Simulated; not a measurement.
# Mo(100) film, 3 layers, step: surface scattering, part 2 of 2

How does Mo(100) film, 3 layers, step scatter electrons that run along the film?

unnamed code; plane-wave DFT, PBE, PAW files; relaxation of the atoms about the surface defect; PAW set soft_1 (the session's first sound run).

So far. Step 2 (Relaxing about the defect): The largest force component on a free atom ends at 0.020 eV/Å, under the tolerance of 0.03, after 6 steps.

## 3. Transmission along the film

The film far from the defect is the lead. The first vector holds vacuum and takes one k-point. Energies from -0.05 to 0.05 eV in steps of 0.05 eV are too few for the program's thermal sum, so it prints no conductance; for a metal the transmission near the Fermi level serves, at a fraction of the cost.

This step: plane-wave DFT, PBE, PAW files; ballistic transport by layer matching (Landauer), zero bias; PAW set soft_1.

Input file input.yaml:

```yaml
crystal:
  lattice:
    - [15.7205, 0.0, 0.0]
    - [0.0, 3.147, 0.0]
    - [0.0, 0.0, 37.764]
  atoms:
    - { symbol: Mo, position: [0.2862504373, 0.0, 0.0] }
    - { symbol: Mo, position: [0.3863426736, 0.5, 0.0416666667] }
    - { symbol: Mo, position: [0.4864349098, 0.0, 0.0] }
    - { symbol: Mo, position: [0.2862504373, 0.0, 0.0833333333] }
    - { symbol: Mo, position: [0.3863426736, 0.5, 0.125] }
    - { symbol: Mo, position: [0.4864349098, 0.0, 0.0833333333] }
    - { symbol: Mo, position: [0.2862504373, 0.0, 0.1666666667] }
    - { symbol: Mo, position: [0.3863426736, 0.5, 0.2083333333] }
    - { symbol: Mo, position: [0.4864349098, 0.0, 0.1666666667] }
    - { symbol: Mo, position: [0.2862504373, 0.0, 0.25] }
    - { symbol: Mo, position: [0.3863426736, 0.5, 0.2916666667] }
    - { symbol: Mo, position: [0.4864349098, 0.0, 0.25] }
    - { symbol: Mo, position: [0.2862504373, 0.0, 0.3333333333] }
    - { symbol: Mo, position: [0.3732818851, 0.5, 0.3739987718] }
    - { symbol: Mo, position: [0.4844408149, 0.0, 0.3338862264] }
    - { symbol: Mo, position: [0.2862504373, 0.0, 0.4166666667] }
    - { symbol: Mo, position: [0.3715438068, 0.5, 0.4580609118] }
    - { symbol: Mo, position: [0.4811612444, 0.0, 0.4168048008] }
    - { symbol: Mo, position: [0.2862504373, 0.0, 0.5] }
    - { symbol: Mo, position: [0.3715438068, 0.5, 0.5419390882] }
    - { symbol: Mo, position: [0.4811398985, 0.0, 0.5] }
    - { symbol: Mo, position: [0.2862504373, 0.0, 0.5833333333] }
    - { symbol: Mo, position: [0.3732818851, 0.5, 0.6260012282] }
    - { symbol: Mo, position: [0.4811612444, 0.0, 0.5831951992] }
    - { symbol: Mo, position: [0.2862504373, 0.0, 0.6666666667] }
    - { symbol: Mo, position: [0.3863426736, 0.5, 0.7083333333] }
    - { symbol: Mo, position: [0.4844408149, 0.0, 0.6661137736] }
    - { symbol: Mo, position: [0.2862504373, 0.0, 0.75] }
    - { symbol: Mo, position: [0.3863426736, 0.5, 0.7916666667] }
    - { symbol: Mo, position: [0.4864349098, 0.0, 0.75] }
    - { symbol: Mo, position: [0.2862504373, 0.0, 0.8333333333] }
    - { symbol: Mo, position: [0.3863426736, 0.5, 0.875] }
    - { symbol: Mo, position: [0.4864349098, 0.0, 0.8333333333] }
    - { symbol: Mo, position: [0.2862504373, 0.0, 0.9166666667] }
    - { symbol: Mo, position: [0.3863426736, 0.5, 0.9583333333] }
    - { symbol: Mo, position: [0.4864349098, 0.0, 0.9166666667] }
    - { symbol: Mo, position: [0.5652730535, 0.5, 0.3733468251] }
    - { symbol: Mo, position: [0.5667305023, 0.5, 0.45817342] }
    - { symbol: Mo, position: [0.5667305023, 0.5, 0.54182658] }
    - { symbol: Mo, position: [0.5652730535, 0.5, 0.6266531749] }
kpoints:
  mp_grid: { grid: [1, 10, 1] }
hamiltonian:
  xc: pbe
  pseudopotentials: { kind: paw, paw: { folder: soft_1 } }
scf:
  occupations: { method: fermi_dirac, width: 0.1 }
output:
  transmission: { leads: [[0, 3]], kmesh: [1, 20], e_range: [-0.05, 0.05], de: 0.05 }
  write_potential: true
  write_density: true
  volumetric_format: npy
  elf: true
```

Command:

```bash
> dft run input.yaml --threads 8 --pin off --max-ram 15360MiB --backend cpu --events-out ev --progress --plain --runs-dir out
```

Numbers of over 12 decimals in the logs are rounded to 6 here.

The program printed:

```text
[...]
Crystal: 40 atoms, lattice volume = 1868.276 Å³
Basis set: ecut = 420 eV, 36609 PW (Γ)
Bands: 336, of which v1, the nominal top of the filled ones, is band 280 counted from 1 (279 counted from 0)
Symmetry: 4 space group operations
[...]
k-points: 6 of 10
[...]
SCF iter   1: F=—  HF=-198234.315362 eV  |F-HF|=—  |Δ(HF+E_count)|=         —  Δρ=6.45e-2  dr2=6.20e2  ethr=3.10e-3  ⟨swp⟩=9.8  Hψ=9581  notcnv=0
[...]
SCF iter  13: F=-198192.438578 eV  HF=-198192.438578 eV  |F-HF|=5.21e-9  |Δ(HF+E_count)|=   3.65e-8  Δρ=7.27e-7  dr2=2.31e-8  ethr=1.79e-11  ⟨swp⟩=12.2  Hψ=6329  notcnv=0
SCF 1 converged in 13 iterations: F = -198192.438578 eV  dr2 = 2.31e-8
[...]
transmission: 84 of 803 steps passed
transmission: 164 of 803 steps passed
[...]
transmission: 803 of 803 steps passed
WARN: The output density's exchange-correlation potential varies sharply where the density is thin. Do not read a vacuum level from v_tot or v_xc, or from such a field of the output density. On a cell that repeats whose density bears no net charge and no dipole along the vacuum's axis use v_es (v_loc + v_h of the components); under efield.dipole_correction with no amplitude use v_es + v_field, which holds any externa [...]
SCF converged after 13 iterations
Free energy (F): -198192.438578 eV
[...]
Internal energy: -198190.570361 eV  (E = F + TS)
E sigma→0 (E₀):  -198191.504469 eV
Entropy (-TS):   -1.868217 eV (-46.705 meV/atom)
Fermi energy:    4.517476 eV
[...]
--- Band table (eV; the first three rows and the last of 6) ---
  k-point 0: bands = [... 276 lower, 4.2281, 4.3149, 4.3543, 4.4059, 4.4560, 4.4792, 4.5552, 4.5732, ... 52 higher]
  k-point 1: bands = [... 276 lower, 4.2716, 4.2992, 4.3012, 4.3235, 4.3800, 4.3938, 4.4632, 4.4721, ... 52 higher]
  k-point 2: bands = [... 276 lower, 4.2054, 4.2791, 4.2798, 4.3068, 4.3168, 4.3751, 4.3978, 4.4135, ... 52 higher]
  k-point 5: bands = [... 276 lower, 4.9459, 4.9527, 4.9853, 5.0210, 5.0479, 5.0841, 5.1182, 5.1629, ... 52 higher]
--- Transmission ---
  basis      : 443 plane waves across, 73 finite elements along
  points     : 11, standing for a mesh of 1 x 20
  energies   : 3 from -0.050000 to 0.050000 eV about the Fermi level, 0.050000 eV apart; the leads are filled to 0.000000 eV, and channels, transmission and decay are at 0.000000 eV
  crystal 0  : Mo3, at the sites [0, 3], period 3.1470 Å, over 23.08 Å; its Hamiltonian steps by up to 7.3 meV
    offset         : up to 0.0000 Å between an atom of the period and one for which it stands
    channels       : 3.850000e0 a spin
    conductance    : none, the energies end too early or step too widely for 300 K: set another output.transmission.e_range or a lower de, or, where they end at an eighth of basis.ecutwfc, a higher one
  junction   : crystal 0 to crystal 0, 0.09 to 34.71 Å
    transmission   : 1.700975e0 a spin
[...]
```

It took 5.8 min on 8 threads of Intel Xeon at 2.70GHz, shared host; peak memory 11 GiB; 40 min of CPU time.

Numbers from this step:

- free energy: -198192.4386 eV
- energy at zero smearing: -198191.5045 eV
- cell area: 49.47 Å²
- transmission per spin nearest the Fermi level: 1.701
- open channels per spin nearest the Fermi level: 3.85
- step of the lead's potential: 7.3 meV

Per spin. The transmission, zone mean by energy, zero at the Fermi level:

```
energy (eV)  transmission, zone mean
    -0.0500                     1.52
     0.0000                     1.70
     0.0500                     1.66
```

Per spin. The open channels, zone mean, lead by energy, zero at the Fermi level:

```
energy (eV)  open channels, zone mean, lead
    -0.0500                             3.6
     0.0000                            3.85
     0.0500                            4.15
```

Valence density in the ca plane at fractional y = 0.000, with atoms of Mo within 0.2 Å of it. It is the smooth field of the valence electrons, not physical close to the nuclei.

Values in e/Å³, 13 rows by 16 columns, each cell a mean:
```
0.0 0.0 0.0 0.0 0.0 0.0 0.0 0.0 0.0 0.0 0.0 0.0 0.0 0.0 0.0 0.0
0.0 0.0 0.0 0.0 0.0 0.0 0.0 0.0 0.0 0.0 0.0 0.0 0.0 0.0 0.0 0.0
0.0 0.0 0.0 0.0 0.0 0.0 0.0 0.0 0.0 0.0 0.0 0.0 0.0 0.0 0.0 0.0
0.0 0.0 0.0 0.0 0.0 0.0 0.0 0.0 0.0 0.0 0.0 0.0 0.0 0.0 0.0 0.0
0.0 0.0 0.1 0.0 0.0 0.0 0.0 0.0 0.0 0.0 0.0 0.0 0.0 0.0 0.0 0.0
0.3 0.2 0.3 0.4 0.1 0.1 0.3 0.2 0.1 0.3 0.2 0.1 0.2 0.2 0.1 0.2
5.1 1.1 0.6 5.0 1.5 0.4 4.6 2.2 0.3 4.1 2.8 0.3 3.5 3.4 0.3 2.9
1.3 0.4 0.3 1.1 0.4 0.3 0.9 0.5 0.3 0.8 0.6 0.3 0.7 0.7 0.3 0.6
2.0 0.6 0.4 1.9 0.7 0.3 1.8 0.9 0.3 1.6 1.1 0.3 1.4 1.4 0.3 1.2
4.4 0.9 0.5 4.2 1.4 0.3 3.9 1.8 0.3 3.4 2.3 0.2 3.0 2.9 0.2 2.5
0.1 0.0 0.0 0.1 0.1 0.0 0.1 0.1 0.0 0.1 0.1 0.0 0.1 0.1 0.0 0.1
0.0 0.0 0.0 0.0 0.0 0.0 0.0 0.0 0.0 0.0 0.0 0.0 0.0 0.0 0.0 0.0
0.0 0.0 0.0 0.0 0.0 0.0 0.0 0.0 0.0 0.0 0.0 0.0 0.0 0.0 0.0 0.0
```
Columns run along c (16.0 Å, from fractional 0.58 to 1.00 of the cell), rows up along a (15.7 Å). Atoms in or near the plane, at fractional coordinates: Mo at (0.58, 0.29), Mo at (0.58, 0.48), Mo at (0.67, 0.29), Mo at (0.67, 0.48), Mo at (0.75, 0.29), Mo at (0.75, 0.49), Mo at (0.83, 0.29), Mo at (0.83, 0.49), Mo at (0.92, 0.29), Mo at (0.92, 0.49).

ELF in the ca plane at fractional y = 0.000, with atoms of Mo within 0.2 Å of it. It is the smooth field of the valence electrons, not physical close to the nuclei.

Ten even steps from '0' (0.00) to '9' (0.68), each cell a mean:
```
00000000000000000000000000000000000000000000
00000000000000000000000000000000000000000000
00000000000000000000000000000000000000000000
00000000000000000000000000000000000000000000
00000000000000000000000000000000000000000000
00000000000000000000000000000000000000000000
11111111100000000000000000000000000000000000
22222233332110000000000000000000000000000000
44444455665321100000011110000111110000111100
65555457764322210000123321000133210001233210
32345566433223421233224422332234322332244222
88853544789943436989734338999534369998344389
97972434988943546989834449989535369898344489
66543554555435654555456544554456545554455445
44455556544565556545655565445654565446655664
44445665444455554444455554444455544444555544
98963544898944536989735448989545369898344489
98962434998943436989734349989534369898344389
44422332344323422344224423443234323443244234
00012221000123321000123321000134310001233210
00001110000011110000011110000112110000122100
00000000000000000000000000000000000000000000
00000000000000000000000000000000000000000000
00000000000000000000000000000000000000000000
```
Columns run along c (16.0 Å, from fractional 0.58 to 1.00 of the cell), rows up along a (15.7 Å). Atoms in or near the plane, at fractional coordinates: Mo at (0.58, 0.29), Mo at (0.58, 0.48), Mo at (0.67, 0.29), Mo at (0.67, 0.48), Mo at (0.75, 0.29), Mo at (0.75, 0.49), Mo at (0.83, 0.29), Mo at (0.83, 0.49), Mo at (0.92, 0.29), Mo at (0.92, 0.49).

Electrostatic potential energy in the ca plane at fractional y = 0.000, with atoms of Mo within 0.2 Å of it. With pseudopotentials it is smooth inside the atoms' cores, unlike the true potential.

Ten even steps from '0' (-61 eV) to '9' (9 eV), each cell a mean:
```
99999999999999999999999999999999999999999999
99999999999999999999999999999999999999999999
99999999999999999999999999999999999999999999
99999999999999999999999999999999999999999999
99999999999999999999999999999999999999999999
99999999999999999999999999999999999999999999
99999999999999999999999999999999999999999999
99999999999999999999999999999999999999999999
99999999999999999999999999999999999999999999
99999999999999999999999999999999999999999999
88899999888899998877899998778999998778999987
21268997311379985201589974112699862014899841
00048996100169984000389972001589851003799730
54579998755789998656899997557899986557999976
99999999999999999999999999999999999999999999
76789999866799998767899998667899987668999987
10148997200269985100489973002699851003899730
10148997200269985101489973002689851003899730
76789999866799998767899998667899987678999987
99999999999999999999999999999999999999999999
99999999999999999999999999999999999999999999
99999999999999999999999999999999999999999999
99999999999999999999999999999999999999999999
99999999999999999999999999999999999999999999
```
Columns run along c (16.0 Å, from fractional 0.58 to 1.00 of the cell; values clipped at the 3rd and 97th percentile), rows up along a (15.7 Å). Atoms in or near the plane, at fractional coordinates: Mo at (0.58, 0.29), Mo at (0.58, 0.48), Mo at (0.67, 0.29), Mo at (0.67, 0.48), Mo at (0.75, 0.29), Mo at (0.75, 0.49), Mo at (0.83, 0.29), Mo at (0.83, 0.49), Mo at (0.92, 0.29), Mo at (0.92, 0.49).

Over the solved energies the transmission per spin lies between 1.52 and 1.70, out of 3.87 channels of the lead on average (up to 4.15).

## 4. Share that passes

This step: plane-wave DFT, PBE, PAW files; ballistic transport by layer matching (Landauer), zero bias; share of the film's channels that pass the defect (the area holds the vacuum); PAW set soft_1.

Numbers from this step:

* T over the leads' mean channel count: 0.4208

Averaged over the energies near the Fermi level, 42.1 % of the channels pass.

## 5. Summary of results

| Quantity | Value |
| --- | --- |
| share of the film's channels that pass | 0.421 |

42 % of the film's channels pass the defect. The film is 3 layers thick, so the defect disturbs a good part of its section. It runs straight across the current without end, so the wavevector along it is kept. Only atoms near the defect are relaxed, while the rest of the face keeps bulk spacings, so part of the reflection may come from that relaxed patch.

[Logs are printed without paths, hosts, clocks, repeated set-up lines and the standing remarks that a program may print on its own settings, such as how far it seeks lower states.]

[Hosts, paths, dates, database ids (printed as entryN), source tags and the programs' standing remarks are cut or masked in the printed files.]
